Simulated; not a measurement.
# F at a quarter monolayer on different metals

How does the change of the work function by F depend on the metal face under it?

How it was computed: unnamed code, plane waves with PAW datasets (the program's set soft_2), PBE; unreconstructed slabs of 4 or 5 layers at the tabulated experimental lattice constant with the lower two held, one adsorbate in a 2×2 cell relaxed from the site named, 6×6 k-points (12×12 for the clean 1×1 cell), 18 Å of vacuum, dipole correction. The dipole per adsorbate is the change of the cell's dipole; electronegativities are Pauling's.

What came out:

```
    system  starting site  electronegativity, adsorbate less metal  clean (eV)  covered (eV)  change (eV)  dipole per adsorbate (D)
F/Hf(0001)            fcc                                    +2.68        4.33          4.02        −0.31                     +0.29
F/Zr(0001)            fcc                                    +2.65        4.17          3.89        −0.27                     +0.26
 F/Ta(110)         hollow                                    +2.48        4.77          4.51        −0.26                     +0.20
F/Mg(0001)            fcc                                    +2.67        3.79          3.69        −0.10                     +0.08
  F/W(110)         hollow                                    +1.62        4.84          4.86        +0.02                      0.00
  F/W(100)         hollow                                    +1.62        4.14          4.20        +0.06                     −0.08
 F/Mo(110)         hollow                                    +1.82        4.60          4.66        +0.07                     −0.07
 F/Ni(100)         hollow                                    +2.07        4.88          5.33        +0.45                     −0.29
 F/Mo(100)         hollow                                    +1.82        3.83          4.28        +0.45                     −0.46
 F/Cu(110)         hollow                                    +2.08        4.43          4.96        +0.52                     −0.58
F/Ru(0001)            fcc                                    +1.78        5.05          5.60        +0.56                     −0.41
 F/Ni(111)            fcc                                    +2.07        5.07          5.68        +0.61                     −0.35
 F/Ir(111)            fcc                                    +1.78        5.49          6.12        +0.63                     −0.41
 F/Pt(100)         hollow                                    +1.70        5.66          6.35        +0.69                     −0.56
 F/Cu(100)         hollow                                    +2.08        4.57          5.27        +0.70                     −0.52
 F/Pt(111)            fcc                                    +1.70        5.70          6.58        +0.88                     −0.60
 F/Ag(100)         hollow                                    +2.05        4.24          5.15        +0.91                     −0.84
 F/Pd(111)            fcc                                    +1.78        5.27          6.21        +0.94                     −0.67
```

**Reading.** The change runs from −0.31 eV (F/Hf(0001)) to +0.94 eV (F/Pd(111)); falls of over 0.15 eV: 3, rises: 11, in between: 4. The covered faces span 3.69 to 6.58 eV and the clean ones 3.79 to 5.70 eV; covered follows clean with a slope of 1.39, where 0 would mean that the adsorbate alone sets the work function and 1 a step that doesn't depend on the clean value; the points scatter about that line by 0.35 eV. A positive dipole has its positive end outwards. Worked for F/Pd(111): −0.67 D is −0.139 e·Å, one in 26.2 Å², and the Helmholtz step −180.95 V·Å × p/A is +0.96 eV against a change of +0.94 eV; what is left is a shift on the thin slab's other side.

Caveats: A quarter monolayer means unlike densities on unlike faces. One starting site was run; real layers may sit elsewhere, sink into the surface or rebuild it. Changes under about 0.15 eV are within the error of slabs this thin. Only Ni was run with spin. The table is a selection: not every member that was run is listed.

Wall times in the study that this comes from, which may hold more runs than are used here (cutoff 420 eV), on shared hosts:

| run | level | formula | atoms | k-mesh | hardware | runs | wall time |
| --- | --- | --- | --- | --- | --- | --- | --- |
| relaxation of atoms | PBE | various | 4 to 37 | 4×4×1 to 12×12×1 | 4 threads of Arm Neoverse V1 | 17 | 13 s to 49 min each |
| relaxation of atoms and DOS | PBE | various | 17 to 18 | 6×6×1 | 4 threads of Arm Neoverse V1 | 11 | 2.9 to 16 min each |
| relaxation of atoms | PBE | Mg; Mg4F | 4 to 5 | 12×12×1 | 2 threads of Arm Neoverse N1 | 2 | 12 to 26 s each |
| relaxation of atoms and DOS | PBE | Mg16F | 17 | 6×6×1 | 2 threads of Arm Neoverse N1 | 1 | 3.5 min |
| relaxation of atoms | PBE | W; W4F; W5F | 4 to 6 | 12×12×1 | 4 threads of Intel Xeon Platinum 8259CL at 2.50GHz (Skylake/Cascade Lake) | 4 | 24 to 49 s each |
| relaxation of atoms and DOS | PBE | W16F; W20F | 17 to 21 | 6×6×1 | 4 threads of Intel Xeon Platinum 8259CL at 2.50GHz (Skylake/Cascade Lake) | 2 | 3.2 to 6 min each |
| relaxation of atoms | PBE | Mo; Mo4F | 4 to 5 | 12×12×1 | 4 threads of AMD EPYC 7R43 (Zen 3) | 2 | 25 to 42 s each |
| relaxation of atoms and DOS | PBE | Mo16F | 17 | 6×6×1 | 4 threads of AMD EPYC 7R43 (Zen 3) | 1 | 4.1 min |
| relaxation of atoms | PBE, spin-polarised | Ni; Ni36F; Ni4F | 4 to 37 | 4×4×1 to 12×12×1 | 4 threads of Arm Neoverse V1 | 3 | 46 s to 60 min each |
| relaxation of atoms and DOS | PBE, spin-polarised | Ni16F; Ni8F | 17 to 18 | 6×6×1 | 4 threads of Arm Neoverse V1 | 2 | 13 to 14 min each |
| relaxation of atoms | PBE | Ru; Ru4F | 4 to 5 | 12×12×1 | 4 threads of Intel Xeon Platinum 8488C (Sapphire Rapids) | 2 | 5.2 to 8.7 s each |
| relaxation of atoms and DOS | PBE | Ru16F | 17 | 6×6×1 | 4 threads of Intel Xeon Platinum 8488C (Sapphire Rapids) | 1 | 48 s |
| relaxation of atoms | PBE, spin-polarised | Ni; Ni4F | 4 to 5 | 12×12×1 | 4 threads of AMD EPYC 9R45 (Zen 5) | 2 | 7.1 to 14 s each |
| relaxation of atoms and DOS | PBE, spin-polarised | Ni16F | 17 | 6×6×1 | 4 threads of AMD EPYC 9R45 (Zen 5) | 1 | 95 s |
| relaxation of atoms | PBE | Ir; Ir4F | 4 to 5 | 12×12×1 | 4 threads of Intel Xeon 6975P-C (Granite Rapids) | 2 | 5.3 to 11 s each |
| relaxation of atoms and DOS | PBE | Ir16F | 17 | 6×6×1 | 4 threads of Intel Xeon 6975P-C (Granite Rapids) | 1 | 63 s |
| relaxation of atoms | PBE | Cu; Cu4F | 4 to 5 | 12×12×1 | 4 threads of Intel Xeon Platinum 8375C at 2.90GHz (Ice Lake) | 2 | 13 to 28 s each |
| relaxation of atoms and DOS | PBE | Cu16F | 17 | 6×6×1 | 4 threads of Intel Xeon Platinum 8375C at 2.90GHz (Ice Lake) | 1 | 2.3 min |
| relaxation of atoms | PBE | various | 4 to 5 | 12×12×1 | 4 threads of Arm Neoverse V2 | 6 | 11 to 25 s each |
| relaxation of atoms and DOS | PBE | Pt16F; Ag16F; Pd16F | 17 | 6×6×1 | 4 threads of Arm Neoverse V2 | 3 | 2.6 to 3.1 min each |

[Logs are printed without paths, hosts, clocks, repeated set-up lines and the standing remarks that a program may print on its own settings, such as how far it seeks lower states.]
